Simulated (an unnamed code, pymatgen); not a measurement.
# What cell gives these lines?

Radiation: Cu Kα (mean) X-rays, λ = 1.54184 Å. One phase. Its formula is SbP. Its calculated density is 5.66 g/cm³.

The pattern is calculated, not measured: kinematic powder X-ray diffraction, neutral independent atoms without anomalous dispersion, Lorentz-polarisation factor of an unpolarised beam without monochromator (pymatgen; isotropic B of 1.2 Å² (Sb) and 1.5 Å² (P)). In this Laue class inequivalent planes fall at the same angle; a line is named by one strong member, which may differ between radiations. Listed are lines of intensity 2 or more between 5° and 85°.

```
2θ (°)   d (Å)      I
26.522  3.3608   22.6
27.697  3.2209   52.9
31.751  2.8182  100.0
44.763  2.0246   32.4
46.264  1.9624   32.1
52.787  1.7342   10.8
54.119  1.6946   16.4
54.616  1.6804    4.9
54.777  1.6758    7.0
57.202  1.6104   15.1
66.336  1.4091    8.3
71.086  1.3262    4.6
72.775  1.2995    3.5
74.313  1.2764    9.9
74.449  1.2744    4.8
76.525  1.2449   10.9
81.445  1.1817    3.1
84.681  1.1446    7.4
```

Q: What are the crystal system, the lattice parameters and the possible space groups?

A cell with hexagonal axes accounts for every line: 1/d² = 4(h² + hk + k²)/(3a²) + l²/c². Least squares over the listed lines gives 4/(3a²) = 0.086559 and 1/c² = 0.009837 Å⁻².

```
2θ (°)  1/d² obs  hkl  1/d² calc
26.522   0.08854  003    0.08854
27.697   0.09640  101    0.09640
31.751   0.12591  012    0.12591
44.763   0.24396  104    0.24396
46.264   0.25968  110    0.25968
52.787   0.33250  015    0.33249
54.119   0.34821  113    0.34821
54.616   0.35414  006    0.35415
54.777   0.35607  021    0.35607
57.202   0.38559  202    0.38559
66.336   0.50363  024    0.50363
71.086   0.56859  107    0.56859
72.775   0.59217  205    0.59217
74.313   0.61383  116    0.61382
74.449   0.61575  211    0.61575
76.525   0.64526  122    0.64526
81.445   0.71615  018    0.71615
84.681   0.76331  214    0.76331
```

Cell: a = 3.9248 Å, c = 10.0823 Å; volume 134.5 Å³.

All indices obey -h+k+l=3n, so the lattice is rhombohedrally centred (R). The space group sets no further condition on zones or rows. Absences alone leave R3, R-3, R32, R3m and R-3m; intensities must choose among them.

Z = ρV/(1.6605 M) = 5.66 × 134.5/(1.6605 × 152.73) = 3.00, so Z = 3.

Structure used (SbP, R3m (no. 160)):

| site | atom | x | y | z |
| --- | --- | --- | --- | --- |
| 3a | Sb | 2/3 | 1/3 | 0.0958 |
| 3a | P | 0 | 0 | 0.2303 |

The structure is made up (other elements in a known structure type) and was relaxed with DFT (PBEsol) in that symmetry; it need not be stable.

Run times and hardware (SbP), all on 4 threads of Arm Neoverse V1, shared host:

| program | run | level | atoms | k-mesh | cutoff | wall time |
| --- | --- | --- | --- | --- | --- | --- |
| pymatgen | X-ray powder pattern | – | – | – | – | 1.5 s |
| unnamed code | cell relaxation | PBEsol | 2 | 8×8×8 | 420 eV | 7.2 s |

[Logs are printed without paths, hosts, clocks, repeated set-up lines and the standing remarks that a program may print on its own settings, such as how far it seeks lower states.]

[A formula made up here can match a known compound.]
